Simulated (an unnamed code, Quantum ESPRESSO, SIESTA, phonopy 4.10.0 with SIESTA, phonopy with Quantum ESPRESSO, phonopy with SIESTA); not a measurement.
# Be2Al (Fm-3m): what a setting does to phonons from forces, part 2 of 3

Aim: how the phonons of Be2Al (Fm-3m) from displaced cells move with one setting, and at what cost.

Quantum ESPRESSO 7.5; DFT LDA, plane waves, GBRV ultrasoft pseudopotentials (first level; the others are named where they enter).

So far, highest optical zone-centre mode (no LO-TO term) (cm⁻¹): step 5 (from forces to phonons, Quantum ESPRESSO LDA (own cell)) 492.

The structure was built from a prototype and need not be the compound's stable phase.

### Step 7. Force constants by phonopy, cutoff 600 Ry

Level of this step: DFT LDA, numerical atomic orbitals (DZP), PseudoDojo norm-conserving pseudopotentials converted to PSML (phonopy 4.10.0 with SIESTA).

Contents of phonons.py:

```python
import numpy as np
import phonopy

ph = phonopy.load('phonopy_disp.yaml', produce_fc=False, is_nac=False)
f = np.load('forces.npy')
ph.forces = f - f.mean(axis=1, keepdims=True)
ph.produce_force_constants()
ph.symmetrize_force_constants()
ph.run_qpoints([[0, 0, 0]])
print('THz', np.round(ph.qpoints.frequencies[0], 3))
ph.set_irreps([0, 0, 0], degeneracy_tolerance=0.05)
ph.show_irreps()
```

The run is started by

```bash
$ python phonons.py
```

The log of the run:

```text
THz [-0.    -0.     0.     7.87   7.87   7.87  14.772 14.772 14.772]

-------------------------------
  Irreducible representations
-------------------------------
q-point: [0. 0. 0.]
Point group: m-3m
Point group at q-point: m-3m

Original rotation matrices:

     1         2         3         4         5         6
 --------  --------  --------  --------  --------  --------
  1  0  0  -1  0  0   1  1  1  -1 -1 -1   0  1  0   0 -1  0
  0  1  0   0 -1  0   0  0 -1   0  0  1   1  0  0  -1  0  0
  0  0  1   0  0 -1  -1  0  0   1  0  0  -1 -1 -1   1  1  1

     7         8         9        10        11        12
 --------  --------  --------  --------  --------  --------
[...]
13        14        15        16        17        18
 --------  --------  --------  --------  --------  --------
[...]
37        38        39        40        41        42
[...]
43        44        45        46        47        48
[...]
Transformation matrix:

 0.000  0.500  0.500
 0.500  0.000  0.500
 0.500  0.500  0.000

[...]
C4        S4       C4^2       sgh       C2        sgd
[...]
C4^2       sgh       C2        sgd       C3        S6
[...]
C2        sgd       C3        S6        C4        S4
[...]
C3        S6        C2        sgd       C3        S6
[...]
C4        S4        C3        S6        C4        S4
[...]
C3        S6        C2        sgd       C3        S6
 --------  --------  --------  --------  --------  --------
[...]
C2        sgd       C3        S6        C4        S4
 --------  --------  --------  --------  --------  --------
[...]
0  0 -1   0  0  1   0  0 -1   0  0  1   0  0 -1   0  0  1
  0 -1  0   0  1  0  -1  0  0   1  0  0   0  1  0   0 -1  0

Character table:

  1 (  -0.000): T1u
    ( 3,   0.0) ( 3, 180.0) ( 1,   0.0) ( 1, 180.0) ( 1, 180.0) ( 1,   0.0)
    ( 1,   0.0) ( 1, 180.0) ( 1, 180.0) ( 1,   0.0) ( 1, 180.0) ( 1,   0.0)
    ( 1, 180.0) ( 1,   0.0) ( 1, 180.0) ( 1,   0.0) ( 0,   0.0) ( 0,   0.0)
[...]
4 (   7.870): T2g
[...]
7 (  14.772): T1u
[...]
( 0,   0.0) ( 0,   0.0) ( 1, 180.0) ( 1,   0.0) ( 0,   0.0) ( 0,   0.0)
    ( 1, 180.0) ( 1,   0.0) ( 0,   0.0) ( 0,   0.0) ( 1,   0.0) ( 1, 180.0)
```

The highest optical mode goes from 491.7 cm⁻¹ in the first run to 492.8 cm⁻¹ in the same cell.

### Step 8. The two compared: Quantum ESPRESSO LDA GBRV ultrasoft 45 (own cell) and SIESTA LDA DZP, grid 600 Ry

Both runs label their modes, so like is set beside like.

Worked out from the results:

| Item | Value |
| --- | --- |
| root-mean-square difference | 10.23 cm⁻¹ |
| largest difference | 14.43 cm⁻¹ |

Optical modes, paired by symmetry label. Frequencies side by side, by row:

```
q (reciprocal lattice)  mode  Quantum ESPRESSO LDA GBRV ultrasoft 45 (own cell) (cm⁻¹)  SIESTA LDA DZP, grid 600 Ry (cm⁻¹)
                 0 0 0     4                                                     276.9                               262.5
                 0 0 0     5                                                     276.9                               262.5
                 0 0 0     6                                                     276.9                               262.5
                 0 0 0     7                                                     491.7                               492.8
                 0 0 0     8                                                     491.7                               492.8
                 0 0 0     9                                                     491.7                               492.8
```

The largest difference on the solved modes is 14.4 cm⁻¹, 2.9 % of the first level's highest frequency, on a mode that goes from 277 to 263 cm⁻¹.

### Step 9. Displaced cells, cutoff 80 Ry

Contents of forces.py:

```python
import os
import numpy as np
from ase.io import read, write
from ase.units import Rydberg
from ase.calculators.siesta import Siesta
from ase.calculators.siesta.parameters import Species
from glob import glob

def calculator(label):
    return Siesta(label='siesta', directory=label, command='mpirun -n 4 siesta < PREFIX.fdf > PREFIX.out', xc='PW92', basis_set='DZP',
                  energy_shift=0.02 * Rydberg, mesh_cutoff=80 * Rydberg, spin='non-polarized', pseudo_path=os.path.abspath('pseudo'), symlink_pseudos=True,
                  species=[Species(symbol=e, basis_set='DZP', pseudopotential=e + '.psml') for e in ['Be', 'Al']],
                  fdf_arguments={'kgrid.MonkhorstPack': ['14 0 0 0.0', '0 14 0 0.0', '0 0 14 0.0'], 'SCF.DM.Tolerance': 1e-6, 'MaxSCFIterations': 200, 'SCF.MustConverge': True,
                                 'ElectronicTemperature': '0.1 eV', 'SCF.Mixer.Weight': 0.2, 'SCF.Mixer.History': 8, 'Diag.ParallelOverK': True, 'PAO.Polarization.NonPerturbative': True})

forces = []
for name in sorted(glob('POSCAR-*')):
    atoms = read(name, format='vasp')
    atoms.calc = calculator(name.replace('POSCAR', 'disp'))
    forces.append(atoms.get_forces())
    print(name, 'energy', round(atoms.get_potential_energy(), 6), 'eV  largest force', round(float(abs(forces[-1]).max()), 5), 'eV/A', flush=True)
np.save('forces.npy', np.array(forces))
```

Contents of POSCAR:

```
Be Al
 1.0000000000000000
     0.0000000000000000    2.6965833000000017    2.6965833000000003
     2.6965832999999999    0.0000000000000000    2.6965833000000003
     2.6965832999999999    2.6965833000000008    0.0000000000000000
 Be  Al 
   2   1
Direct
  0.2500000000000000  0.2500000000000001  0.2500000000000000
  0.7500000000000001  0.7500000000000000  0.7499999999999998
  0.0000000000000000  0.0000000000000000  0.0000000000000000
```

Contents of displace.py:

```python
import phonopy
from phonopy.interface.calculator import read_crystal_structure, write_supercells_with_displacements

cell, info = read_crystal_structure('POSCAR', interface_mode='vasp')
ph = phonopy.Phonopy(cell, supercell_matrix=[1, 1, 1], primitive_matrix='P')
ph.generate_displacements(distance=0.02)
write_supercells_with_displacements('vasp', ph.supercell, ph.supercells_with_displacements)
ph.save('phonopy_disp.yaml')
print(len(ph.supercells_with_displacements), 'displaced supercells of', len(ph.supercell), 'atoms')
```

The run is started by

```bash
$ python displace.py
$ python forces.py
```

The log of the run:

```text
POSCAR-001 energy -813.402857 eV  largest force 0.06782 eV/A
POSCAR-002 energy -813.401145 eV  largest force 0.14069 eV/A
```

The largest force components lie between 0.068 and 0.14 eV/Å. The forces don't sum to zero: up to 0.029 eV/Å is left over, a ripple of the grid that the frequencies inherit.

### Step 10. From forces to phonons, cutoff 80 Ry

phonons.py is that of step 7.

The run is started by

```bash
$ python phonons.py
```

The log of the run:

```text
THz [-0.     0.     0.     1.453  1.453  1.453 14.502 14.502 14.502]

-------------------------------
  Irreducible representations
-------------------------------
q-point: [0. 0. 0.]
Point group: m-3m
Point group at q-point: m-3m

Original rotation matrices:

     1         2         3         4         5         6
 --------  --------  --------  --------  --------  --------
  1  0  0  -1  0  0   1  1  1  -1 -1 -1   0  1  0   0 -1  0
  0  1  0   0 -1  0   0  0 -1   0  0  1   1  0  0  -1  0  0
  0  0  1   0  0 -1  -1  0  0   1  0  0  -1 -1 -1   1  1  1

     7         8         9        10        11        12
 --------  --------  --------  --------  --------  --------
[...]
13        14        15        16        17        18
 --------  --------  --------  --------  --------  --------
[...]
37        38        39        40        41        42
[...]
43        44        45        46        47        48
[...]
Transformation matrix:

 0.000  0.500  0.500
 0.500  0.000  0.500
 0.500  0.500  0.000

[...]
C4        S4       C4^2       sgh       C2        sgd
[...]
C4^2       sgh       C2        sgd       C3        S6
[...]
C2        sgd       C3        S6        C4        S4
[...]
C3        S6        C2        sgd       C3        S6
[...]
C4        S4        C3        S6        C4        S4
[...]
C3        S6        C2        sgd       C3        S6
 --------  --------  --------  --------  --------  --------
[...]
C2        sgd       C3        S6        C4        S4
 --------  --------  --------  --------  --------  --------
[...]
0  0 -1   0  0  1   0  0 -1   0  0  1   0  0 -1   0  0  1
  0 -1  0   0  1  0  -1  0  0   1  0  0   0  1  0   0 -1  0

Character table:

  1 (  -0.000): T1u
    ( 3,   0.0) ( 3, 180.0) ( 1,   0.0) ( 1, 180.0) ( 1, 180.0) ( 1,   0.0)
    ( 1,   0.0) ( 1, 180.0) ( 1, 180.0) ( 1,   0.0) ( 1, 180.0) ( 1,   0.0)
    ( 1, 180.0) ( 1,   0.0) ( 1, 180.0) ( 1,   0.0) ( 0,   0.0) ( 0,   0.0)
[...]
4 (   1.453): T2g
[...]
7 (  14.502): T1u
[...]
( 0,   0.0) ( 0,   0.0) ( 1, 180.0) ( 1,   0.0) ( 0,   0.0) ( 0,   0.0)
    ( 1, 180.0) ( 1,   0.0) ( 0,   0.0) ( 0,   0.0) ( 1,   0.0) ( 1, 180.0)
```

The highest optical mode goes from 492 cm⁻¹ in the first run to 484 cm⁻¹ in the same cell.

### Step 11. The two compared: Quantum ESPRESSO LDA GBRV ultrasoft 45 (own cell) and SIESTA LDA DZP, grid 80 Ry

Worked out from the results:

- root-mean-square difference: 161.7 cm⁻¹
- largest difference: 228.5 cm⁻¹

Optical modes, paired by symmetry label. Frequencies side by side, by row:

```csv
q (reciprocal lattice),mode,Quantum ESPRESSO LDA GBRV ultrasoft 45 (own cell) (cm⁻¹),"SIESTA LDA DZP, grid 80 Ry (cm⁻¹)"
0 0 0,4,276.9,48.45
0 0 0,5,276.9,48.45
0 0 0,6,276.9,48.45
0 0 0,7,491.7,483.7
0 0 0,8,491.7,483.7
0 0 0,9,491.7,483.7
```

The largest difference on the solved modes is 228.5 cm⁻¹, 46 % of the first level's highest frequency, on a mode that goes from 277 to 48 cm⁻¹.

### Step 12. Displaced cells, cutoff 150 Ry

Edit forces.py of step 9 so:

```diff
@@ -10,3 +10,3 @@
     return Siesta(label='siesta', directory=label, command='mpirun -n 4 siesta < PREFIX.fdf > PREFIX.out', xc='PW92', basis_set='DZP',
-                  energy_shift=0.02 * Rydberg, mesh_cutoff=80 * Rydberg, spin='non-polarized', pseudo_path=os.path.abspath('pseudo'), symlink_pseudos=True,
+                  energy_shift=0.02 * Rydberg, mesh_cutoff=150 * Rydberg, spin='non-polarized', pseudo_path=os.path.abspath('pseudo'), symlink_pseudos=True,
                   species=[Species(symbol=e, basis_set='DZP', pseudopotential=e + '.psml') for e in ['Be', 'Al']],
```

POSCAR is that of step 9.

displace.py is that of step 9.

The run is started by

```bash
$ python displace.py
$ python forces.py
```

The log of the run:

```text
POSCAR-001 energy -813.406538 eV  largest force 0.0678 eV/A
POSCAR-002 energy -813.405449 eV  largest force 0.13524 eV/A
```

The largest force components lie between 0.068 and 0.14 eV/Å.

### Step 13. Force constants by phonopy, cutoff 150 Ry

phonons.py is that of step 10.

The run is started by

```bash
$ python phonons.py
```

The log of the run:

```text
THz [-0.     0.     0.     8.325  8.325  8.325 14.795 14.795 14.795]

-------------------------------
  Irreducible representations
-------------------------------
q-point: [0. 0. 0.]
Point group: m-3m
Point group at q-point: m-3m

Original rotation matrices:

     1         2         3         4         5         6
 --------  --------  --------  --------  --------  --------
  1  0  0  -1  0  0   1  1  1  -1 -1 -1   0  1  0   0 -1  0
  0  1  0   0 -1  0   0  0 -1   0  0  1   1  0  0  -1  0  0
  0  0  1   0  0 -1  -1  0  0   1  0  0  -1 -1 -1   1  1  1

     7         8         9        10        11        12
 --------  --------  --------  --------  --------  --------
[...]
13        14        15        16        17        18
 --------  --------  --------  --------  --------  --------
[...]
37        38        39        40        41        42
[...]
43        44        45        46        47        48
[...]
Transformation matrix:

 0.000  0.500  0.500
 0.500  0.000  0.500
 0.500  0.500  0.000

[...]
C4        S4       C4^2       sgh       C2        sgd
[...]
C4^2       sgh       C2        sgd       C3        S6
[...]
C2        sgd       C3        S6        C4        S4
[...]
C3        S6        C2        sgd       C3        S6
[...]
C4        S4        C3        S6        C4        S4
[...]
C3        S6        C2        sgd       C3        S6
 --------  --------  --------  --------  --------  --------
[...]
C2        sgd       C3        S6        C4        S4
 --------  --------  --------  --------  --------  --------
[...]
0  0 -1   0  0  1   0  0 -1   0  0  1   0  0 -1   0  0  1
  0 -1  0   0  1  0  -1  0  0   1  0  0   0  1  0   0 -1  0

Character table:

  1 (  -0.000): T1u
    ( 3,   0.0) ( 3, 180.0) ( 1,   0.0) ( 1, 180.0) ( 1, 180.0) ( 1,   0.0)
    ( 1,   0.0) ( 1, 180.0) ( 1, 180.0) ( 1,   0.0) ( 1, 180.0) ( 1,   0.0)
    ( 1, 180.0) ( 1,   0.0) ( 1, 180.0) ( 1,   0.0) ( 0,   0.0) ( 0,   0.0)
[...]
4 (   8.325): T2g
[...]
7 (  14.795): T1u
[...]
( 0,   0.0) ( 0,   0.0) ( 1, 180.0) ( 1,   0.0) ( 0,   0.0) ( 0,   0.0)
    ( 1, 180.0) ( 1,   0.0) ( 0,   0.0) ( 0,   0.0) ( 1,   0.0) ( 1, 180.0)
```

The highest optical mode goes from 491.7 cm⁻¹ in the first run to 493.5 cm⁻¹ in the same cell.

### Step 14. Side by side: Quantum ESPRESSO LDA GBRV ultrasoft 45 (own cell) and SIESTA LDA DZP, grid 150 Ry

Modes are paired by rank here, not by symmetry.

Numbers from this step:

* root-mean-square difference: 1.39 cm⁻¹
* largest difference: 1.82 cm⁻¹

Mode numbers are those of the first run; the acoustic modes at Γ are left out. Frequencies side by side, by row:

```csv
q (reciprocal lattice),mode,Quantum ESPRESSO LDA GBRV ultrasoft 45 (own cell) (cm⁻¹),"SIESTA LDA DZP, grid 150 Ry (cm⁻¹)"
0 0 0,4,276.9,277.7
0 0 0,5,276.9,277.7
0 0 0,6,276.9,277.7
0 0 0,7,491.7,493.5
0 0 0,8,491.7,493.5
0 0 0,9,491.7,493.5
```

The largest difference on the solved modes is 1.82 cm⁻¹, 0.37 % of the first level's highest frequency.

### Step 15. Displaced cells, cutoff 250 Ry

Edit forces.py of step 12 so:

```diff
@@ -10,3 +10,3 @@
     return Siesta(label='siesta', directory=label, command='mpirun -n 4 siesta < PREFIX.fdf > PREFIX.out', xc='PW92', basis_set='DZP',
-                  energy_shift=0.02 * Rydberg, mesh_cutoff=150 * Rydberg, spin='non-polarized', pseudo_path=os.path.abspath('pseudo'), symlink_pseudos=True,
+                  energy_shift=0.02 * Rydberg, mesh_cutoff=250 * Rydberg, spin='non-polarized', pseudo_path=os.path.abspath('pseudo'), symlink_pseudos=True,
                   species=[Species(symbol=e, basis_set='DZP', pseudopotential=e + '.psml') for e in ['Be', 'Al']],
```

POSCAR is that of step 12.

displace.py is that of step 12.

The run is started by

```bash
$ python displace.py
$ python forces.py
```

The log of the run:

```text
POSCAR-001 energy -813.406113 eV  largest force 0.06789 eV/A
POSCAR-002 energy -813.405001 eV  largest force 0.1361 eV/A
```

The largest force components lie between 0.068 and 0.14 eV/Å.

### Step 16. From forces to phonons, cutoff 250 Ry

phonons.py is that of step 13.

The run is started by

```bash
$ python phonons.py
```

The log of the run:

```text
THz [-0.    0.    0.    8.09  8.09  8.09 14.79 14.79 14.79]

-------------------------------
  Irreducible representations
-------------------------------
q-point: [0. 0. 0.]
Point group: m-3m
Point group at q-point: m-3m

Original rotation matrices:

     1         2         3         4         5         6
 --------  --------  --------  --------  --------  --------
  1  0  0  -1  0  0   1  1  1  -1 -1 -1   0  1  0   0 -1  0
  0  1  0   0 -1  0   0  0 -1   0  0  1   1  0  0  -1  0  0
  0  0  1   0  0 -1  -1  0  0   1  0  0  -1 -1 -1   1  1  1

     7         8         9        10        11        12
 --------  --------  --------  --------  --------  --------
[...]
13        14        15        16        17        18
 --------  --------  --------  --------  --------  --------
[...]
37        38        39        40        41        42
[...]
43        44        45        46        47        48
[...]
Transformation matrix:

 0.000  0.500  0.500
 0.500  0.000  0.500
 0.500  0.500  0.000

[...]
C4        S4       C4^2       sgh       C2        sgd
[...]
C4^2       sgh       C2        sgd       C3        S6
[...]
C2        sgd       C3        S6        C4        S4
[...]
C3        S6        C2        sgd       C3        S6
[...]
C4        S4        C3        S6        C4        S4
[...]
C3        S6        C2        sgd       C3        S6
 --------  --------  --------  --------  --------  --------
[...]
C2        sgd       C3        S6        C4        S4
 --------  --------  --------  --------  --------  --------
[...]
0  0 -1   0  0  1   0  0 -1   0  0  1   0  0 -1   0  0  1
  0 -1  0   0  1  0  -1  0  0   1  0  0   0  1  0   0 -1  0

Character table:

  1 (  -0.000): T1u
    ( 3,   0.0) ( 3, 180.0) ( 1,   0.0) ( 1, 180.0) ( 1, 180.0) ( 1,   0.0)
    ( 1,   0.0) ( 1, 180.0) ( 1, 180.0) ( 1,   0.0) ( 1, 180.0) ( 1,   0.0)
    ( 1, 180.0) ( 1,   0.0) ( 1, 180.0) ( 1,   0.0) ( 0,   0.0) ( 0,   0.0)
[...]
4 (   8.090): T2g
[...]
7 (  14.790): T1u
[...]
( 0,   0.0) ( 0,   0.0) ( 1, 180.0) ( 1,   0.0) ( 0,   0.0) ( 0,   0.0)
    ( 1, 180.0) ( 1,   0.0) ( 0,   0.0) ( 0,   0.0) ( 1,   0.0) ( 1, 180.0)
```

The highest optical mode goes from 491.7 cm⁻¹ in the first run to 493.4 cm⁻¹ in the same cell.

### Step 17. The two compared: Quantum ESPRESSO LDA GBRV ultrasoft 45 (own cell) and SIESTA LDA DZP, grid 250 Ry

Numbers from this step:

* root-mean-square difference: 5.15 cm⁻¹
* largest difference: 7.09 cm⁻¹

Optical modes, paired by symmetry label. Frequencies side by side, by row:

```
q (reciprocal lattice)  mode  Quantum ESPRESSO LDA GBRV ultrasoft 45 (own cell) (cm⁻¹)  SIESTA LDA DZP, grid 250 Ry (cm⁻¹)
                 0 0 0     4                                                     276.9                               269.9
                 0 0 0     5                                                     276.9                               269.9
                 0 0 0     6                                                     276.9                               269.9
                 0 0 0     7                                                     491.7                               493.4
                 0 0 0     8                                                     491.7                               493.4
                 0 0 0     9                                                     491.7                               493.4
```

The largest difference on the solved modes is 7.1 cm⁻¹, 1.4 % of the first level's highest frequency, on a mode that goes from 277 to 270 cm⁻¹.

(Part 2 of 3 ends here.)

[Host names and launcher messages were left out of these logs when they were recorded.]

[Logs are printed without paths, hosts, clocks, repeated set-up lines and the standing remarks that a program may print on its own settings, such as how far it seeks lower states.]

[Hosts, paths, dates, database ids (printed as entryN), source tags and the programs' standing remarks are cut or masked in the printed files.]
